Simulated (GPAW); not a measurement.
# 2H-TaSSe monolayer: work function by functional and basis, part 2 of 2

How far do functional and basis move the work function of 2H-TaSSe monolayer?

GPAW 26.7.0; GPAW, PAW setups; layer in a repeated cell with vacuum, relaxation of atoms and in-plane cell (the session's first sound run).

So far, upper work function (eV): step 3 (the slab's potential, PBE, GPAW) 5.74; step 4 (LDA) 5.98.

**5. Self-consistent run: xc = "RPBE"**

Level of this step: GPAW, PAW setups; slab in vacuum (GPAW).

The same geometry under RPBE, to see how far the functional moves the levels against the vacuum.

run.py

```python
import json
import numpy as np
from ase import Atoms
from gpaw import GPAW, PW

slab = Atoms(
    ['Se', 'Ta', 'S'],
    positions=[
        [-0.00000, 1.96823, 8.00000],
        [-0.00000, -0.00000, 9.72529],
        [-0.00000, 1.96823, 11.23414]],
    cell=[[3.40907, 0.0, 0.0], [-1.70453, 2.95234, 0.0], [0.0, 0.0, 19.2341]],
    pbc=[True, True, False])

slab.calc = GPAW(mode=PW(400), xc='RPBE', kpts={'size': (9, 9, 1), 'gamma': True},
                 occupations={'name': 'fermi-dirac', 'width': 0.05}, nbands='160%',
                 convergence={'density': 1e-05}, maxiter=200,
                 poissonsolver={'dipolelayer': 'xy'},
                 symmetry={'tolerance': 1e-3}, txt='slab.txt')
result = {}
energy = slab.get_potential_energy()
fermi = slab.calc.get_fermi_level()
v = slab.calc.get_electrostatic_potential().mean((0, 1)) - fermi
n = slab.calc.get_pseudo_density().mean((0, 1))
L = slab.cell[2, 2]
z = np.arange(len(v)) * L / len(v)
low, high = slab.positions[:, 2].min(), slab.positions[:, 2].max()
below, above = np.interp([low - 5.8, high + 5.8], z, v)
slopes = [np.interp(x, z, np.gradient(v, z)) for x in (low - 5.8, high + 5.8)]
eps = np.array([[slab.calc.get_eigenvalues(k, s) for k in range(len(slab.calc.get_ibz_k_points()))]
                for s in range(slab.calc.get_number_of_spins())]) - fermi
top, bottom = eps[eps < 0].max(), eps[eps > 0].min()
dipole = slab.get_dipole_moment()[2]
print(f'energy {energy:.4f} eV, Fermi level {fermi:.4f} eV, dipole {dipole:.5f} e A')
print(f'potential 5.8 A off the faces, from the Fermi level: lower {below:.4f} eV, upper {above:.4f} eV')
print(f'slope of the potential there: lower {slopes[0]:.5f}, upper {slopes[1]:.5f} eV/A')
print(f'nearest levels on the mesh: {top:.4f} and {bottom:.4f} eV')
print('magnetic moment', round(slab.get_magnetic_moment(), 3))
result.update(energy=energy, fermi=fermi, dipole=dipole, below=below, above=above, slopes=slopes, edges=[top, bottom],
              z=z.tolist(), v=v.tolist(), n=n.tolist(), positions=slab.positions.tolist(),
              forces=slab.get_forces(apply_constraint=False).tolist(), moments=slab.get_magnetic_moments().tolist())
json.dump(result, open('result.json', 'w'))
```

Launch:

```sh
> OMP_NUM_THREADS=1 OPENBLAS_NUM_THREADS=1 python run.py
```

Output:

```text
energy -19.1449 eV, Fermi level -1.4065 eV, dipole -0.01469 e A
potential 5.8 A off the faces, from the Fermi level: lower 5.3797 eV, upper 5.6451 eV
slope of the potential there: lower -0.00000, upper 0.00003 eV/A
nearest levels on the mesh: -0.0333 and 0.0041 eV
magnetic moment 0.0
```

Run time: 10 s. Hardware: 1 thread of Intel Xeon 6975P-C (Granite Rapids), shared host; peak memory 0.18 GiB.

This step gave:

* dipole along the normal: -0.01469 e·Å
* levels nearest the Fermi level on the mesh: -0.03326, 0.004099 eV from the Fermi level
* upper work function: 5.645 eV
* lower work function: 5.380 eV

Electrostatic potential energy of an electron (without an applied field's), less the Fermi level, planar mean against z:

```
z (Å)  electrostatic potential energy of an electron (without an applied field's), less the Fermi level, planar mean (eV)
  0.0                                                                                                                5.51
  0.5                                                                                                                5.38
  1.0                                                                                                                5.38
  1.5                                                                                                                5.38
  2.0                                                                                                                5.38
  2.5                                                                                                                5.38
  3.0                                                                                                                5.38
  3.5                                                                                                                5.38
  4.0                                                                                                                5.38
  4.5                                                                                                                5.38
  5.0                                                                                                                5.37
  5.5                                                                                                                5.35
  6.0                                                                                                                5.25
  6.5                                                                                                                4.82
  7.0                                                                                                                2.83
  7.5                                                                                                               -5.23
  8.0                                                                                                               -18.6
  8.5                                                                                                               -7.46
  9.0                                                                                                               -6.11
  9.5                                                                                                               -17.3
 10.0                                                                                                               -16.2
 10.5                                                                                                               -6.65
 11.0                                                                                                               -12.6
 11.5                                                                                                               -10.0
 12.0                                                                                                                1.67
 12.5                                                                                                                4.84
 13.0                                                                                                                5.48
 13.5                                                                                                                5.61
 14.0                                                                                                                5.64
 14.5                                                                                                                5.64
 15.0                                                                                                                5.64
 15.5                                                                                                                5.64
 16.0                                                                                                                5.65
 16.5                                                                                                                5.65
 17.0                                                                                                                5.65
 17.5                                                                                                                5.65
 18.0                                                                                                                5.65
 18.5                                                                                                                5.65
 19.0                                                                                                                5.60
```

The upper face's work function is 5.645 eV, against 5.737 eV in the first plane-wave PBE run at this geometry.

**6. Self-consistent run: xc = "revPBE"**

The same geometry under revPBE, to see how far the functional moves the levels against the vacuum.

run.py: that of step 5 with these lines changed.

```diff
@@ -14,3 +14,3 @@
 
-slab.calc = GPAW(mode=PW(400), xc='RPBE', kpts={'size': (9, 9, 1), 'gamma': True},
+slab.calc = GPAW(mode=PW(400), xc='revPBE', kpts={'size': (9, 9, 1), 'gamma': True},
                  occupations={'name': 'fermi-dirac', 'width': 0.05}, nbands='160%',
```

Output:

```text
energy -19.3023 eV, Fermi level -1.4160 eV, dipole -0.01444 e A
potential 5.8 A off the faces, from the Fermi level: lower 5.3831 eV, upper 5.6440 eV
slope of the potential there: lower -0.00000, upper 0.00003 eV/A
nearest levels on the mesh: -0.0339 and 0.0053 eV
magnetic moment 0.0
```

Elapsed: 12 s, on 1 thread; peak memory 0.18 GiB.

This step gave:

```yaml
dipole_along_the_normal: -0.01444 e·Å
levels_nearest_the_fermi_level_on_the_mesh: -0.03390, 0.005254 eV from the Fermi level
upper_work_function: 5.644 eV
lower_work_function: 5.383 eV
```

The upper face's work function is 5.644 eV, against 5.737 eV in the first plane-wave PBE run at this geometry.

**7. OptPBE vdW: xc = "optPBE-vdW"**

The same geometry under optPBE-vdW, to see how far the functional moves the levels against the vacuum (the van der Waals functionals take revPBE setups).

run.py: that of step 6 with these lines changed.

```diff
@@ -14,3 +14,3 @@
 
-slab.calc = GPAW(mode=PW(400), xc='revPBE', kpts={'size': (9, 9, 1), 'gamma': True},
+slab.calc = GPAW(mode=PW(400), xc='optPBE-vdW', kpts={'size': (9, 9, 1), 'gamma': True},
                  occupations={'name': 'fermi-dirac', 'width': 0.05}, nbands='160%',
```

Output:

```text
energy -54.3615 eV, Fermi level -1.6561 eV, dipole -0.01401 e A
potential 5.8 A off the faces, from the Fermi level: lower 5.6922 eV, upper 5.9454 eV
slope of the potential there: lower -0.00000, upper 0.00003 eV/A
nearest levels on the mesh: -0.0447 and 0.0114 eV
magnetic moment 0.0
```

Elapsed: 20 s, on 1 thread; peak memory 0.31 GiB.

Numbers from this step:

```yaml
dipole_along_the_normal: -0.01401 e·Å
levels_nearest_the_fermi_level_on_the_mesh: -0.04475, 0.01145 eV from the Fermi level
upper_work_function: 5.945 eV
lower_work_function: 5.692 eV
```

The upper face's work function is 5.945 eV, against 5.737 eV in the first plane-wave PBE run at this geometry.

**8. Self-consistent run: xc = "vdW-DF2"**

The same geometry under vdW-DF2, to see how far the functional moves the levels against the vacuum (the van der Waals functionals take revPBE setups).

run.py: that of step 7 with these lines changed.

```diff
@@ -14,3 +14,3 @@
 
-slab.calc = GPAW(mode=PW(400), xc='optPBE-vdW', kpts={'size': (9, 9, 1), 'gamma': True},
+slab.calc = GPAW(mode=PW(400), xc='vdW-DF2', kpts={'size': (9, 9, 1), 'gamma': True},
                  occupations={'name': 'fermi-dirac', 'width': 0.05}, nbands='160%',
```

Output:

```text
energy -260.3359 eV, Fermi level -1.6918 eV, dipole -0.01487 e A
potential 5.8 A off the faces, from the Fermi level: lower 5.7880 eV, upper 6.0568 eV
slope of the potential there: lower -0.00004, upper 0.00004 eV/A
nearest levels on the mesh: -0.0593 and 0.0194 eV
magnetic moment 0.0
```

Run time: 20 s. Hardware: 1 thread; peak memory 0.31 GiB.

This step gave:

* dipole along the normal: -0.01487 e·Å
* levels nearest the Fermi level on the mesh: -0.05930, 0.01936 eV from the Fermi level
* upper work function: 6.057 eV
* lower work function: 5.788 eV

The upper face's work function is 6.057 eV, against 5.737 eV in the first plane-wave PBE run at this geometry.

**9. Real-space grid: mode = "fd"**

A real-space grid is a second complete basis, so it checks the plane-wave result.

run.py: that of step 8 with these lines changed.

```diff
@@ -3,3 +3,3 @@
 from ase import Atoms
-from gpaw import GPAW, PW
+from gpaw import GPAW
 
@@ -14,3 +14,3 @@
 
-slab.calc = GPAW(mode=PW(400), xc='vdW-DF2', kpts={'size': (9, 9, 1), 'gamma': True},
+slab.calc = GPAW(mode='fd', h=0.18, xc='PBE', kpts={'size': (9, 9, 1), 'gamma': True},
                  occupations={'name': 'fermi-dirac', 'width': 0.05}, nbands='160%',
```

Output:

```text
energy -20.2051 eV, Fermi level -5.6127 eV, dipole -0.01379 e A
potential 5.8 A off the faces, from the Fermi level: lower 5.4886 eV, upper 5.7367 eV
slope of the potential there: lower -0.00000, upper 0.00000 eV/A
nearest levels on the mesh: -0.0361 and 0.0079 eV
magnetic moment 0.0
```

Wall time 40 s (1 thread); peak memory 0.35 GiB.

Numbers from this step:

- dipole along the normal: -0.01379 e·Å
- levels nearest the Fermi level on the mesh: -0.03612, 0.007939 eV from the Fermi level
- upper work function: 5.737 eV
- lower work function: 5.489 eV

The upper face's work function is 5.737 eV, against 5.737 eV in the first plane-wave PBE run at this geometry.

**10. Atomic orbitals: mode = "lcao"**

Atom-centred orbitals end a few angstrom from the surface, which tests how much the density's tail matters.

run.py: that of step 9 with these lines changed.

```diff
@@ -14,4 +14,4 @@
 
-slab.calc = GPAW(mode='fd', h=0.18, xc='PBE', kpts={'size': (9, 9, 1), 'gamma': True},
-                 occupations={'name': 'fermi-dirac', 'width': 0.05}, nbands='160%',
+slab.calc = GPAW(mode='lcao', basis='dzp', h=0.18, xc='PBE', kpts={'size': (9, 9, 1), 'gamma': True},
+                 occupations={'name': 'fermi-dirac', 'width': 0.05}, nbands='120%',
                  convergence={'density': 1e-05}, maxiter=200,
```

Output:

```text
energy -19.4650 eV, Fermi level -5.6037 eV, dipole -0.01690 e A
potential 5.8 A off the faces, from the Fermi level: lower 5.4517 eV, upper 5.7556 eV
slope of the potential there: lower 0.00000, upper 0.00000 eV/A
nearest levels on the mesh: -0.0374 and 0.0131 eV
magnetic moment 0.0
```

Wall time 46 s (1 thread); peak memory 0.26 GiB.

This step gave:

- dipole along the normal: -0.01690 e·Å
- levels nearest the Fermi level on the mesh: -0.03744, 0.01314 eV from the Fermi level
- upper work function: 5.756 eV
- lower work function: 5.452 eV

Electrostatic potential energy of an electron (without an applied field's), less the Fermi level, planar mean against z:

```
z (Å)  electrostatic potential energy of an electron (without an applied field's), less the Fermi level, planar mean (eV)
    0                                                                                                                5.60
    1                                                                                                                5.45
    2                                                                                                                5.45
    3                                                                                                                5.45
    4                                                                                                                5.45
    5                                                                                                                5.45
    6                                                                                                                5.38
    7                                                                                                                3.02
    8                                                                                                               -18.5
    9                                                                                                               -6.11
   10                                                                                                               -16.3
   11                                                                                                               -12.5
   12                                                                                                                1.82
   13                                                                                                                5.63
   14                                                                                                                5.75
   15                                                                                                                5.76
   16                                                                                                                5.76
   17                                                                                                                5.76
   18                                                                                                                5.76
   19                                                                                                                5.76
```

The upper face's work function is 5.756 eV, against 5.737 eV in the first plane-wave PBE run at this geometry.

**11. All levels side by side**

Times are for 1 thread of Intel Xeon 6975P-C (Granite Rapids), shared host. The series side by side:

```
no.         run  upper work function (eV)  lower work function (eV)   time  memory (GiB)
  1          pw                     5.737                     5.489  9.9 s          0.18
  2         LDA                     5.977                     5.776  9.5 s          0.18
  3        RPBE                     5.645                     5.380   10 s          0.18
  4      revPBE                     5.644                     5.383   12 s          0.18
  5  optPBE vdW                     5.945                     5.692   20 s          0.31
  6     vdW DF2                     6.057                     5.788   20 s          0.31
  7          fd                     5.737                     5.489   40 s          0.35
  8        lcao                     5.756                     5.452   46 s          0.26
```

**12. Side by side**

Results and costs are gathered.

This step: comparison of work functions, dipole and cost (GPAW 26.7.0).

Ladder, by row:

```
      step  code  work function, upper (eV)  work function, lower (eV)  dipole (e Å)  wall time (s)  peak memory (GiB)  threads
        pw  GPAW                      5.737                      5.489      -0.01376           9.94               0.18        1
       LDA  GPAW                      5.977                      5.776      -0.01111           9.53               0.18        1
      RPBE  GPAW                      5.645                       5.38      -0.01469          10.18               0.18        1
    revPBE  GPAW                      5.644                      5.383      -0.01444          11.77               0.18        1
optPBE-vdW  GPAW                      5.945                      5.692      -0.01401          20.34               0.31        1
   vdW-DF2  GPAW                      6.057                      5.788      -0.01487          20.38               0.31        1
        fd  GPAW                      5.737                      5.489      -0.01379          40.15               0.35        1
      lcao  GPAW                      5.756                      5.452       -0.0169          45.54               0.26        1
```

**13. Summary of results**

```json
{
 "work function, upper and lower face": "5.737 and 5.489 eV",
 "dipole along the normal": "-0.0138 e Å"
}
```

What this shows: With plane waves and PBE the work function is 5.74 eV on the upper face and 5.49 eV on the lower. The two faces differ by 0.25 eV, the step that the slab's dipole makes (e p/(ε0 A) gives 0.25 eV), so the dipole layer is needed. Over the sound runs of the table the upper face's work function spans 5.644 (revPBE) to 6.057 eV (vdW-DF2). The relaxation of atoms and cell ran in a fully periodic cell without the dipole layer, so the atoms of this polar layer felt a small spurious field. The cell holds an odd number of electrons, so without spin polarisation it must come out metallic and without a moment, whatever its true state. The layer's cell and atoms come from the relaxation; spin-orbit coupling and temperature are left out.

[Logs are printed without paths, hosts, clocks, repeated set-up lines and the standing remarks that a program may print on its own settings, such as how far it seeks lower states.]

[Hosts, paths, dates, database ids (printed as entryN), source tags and the programs' standing remarks are cut or masked in the printed files.]
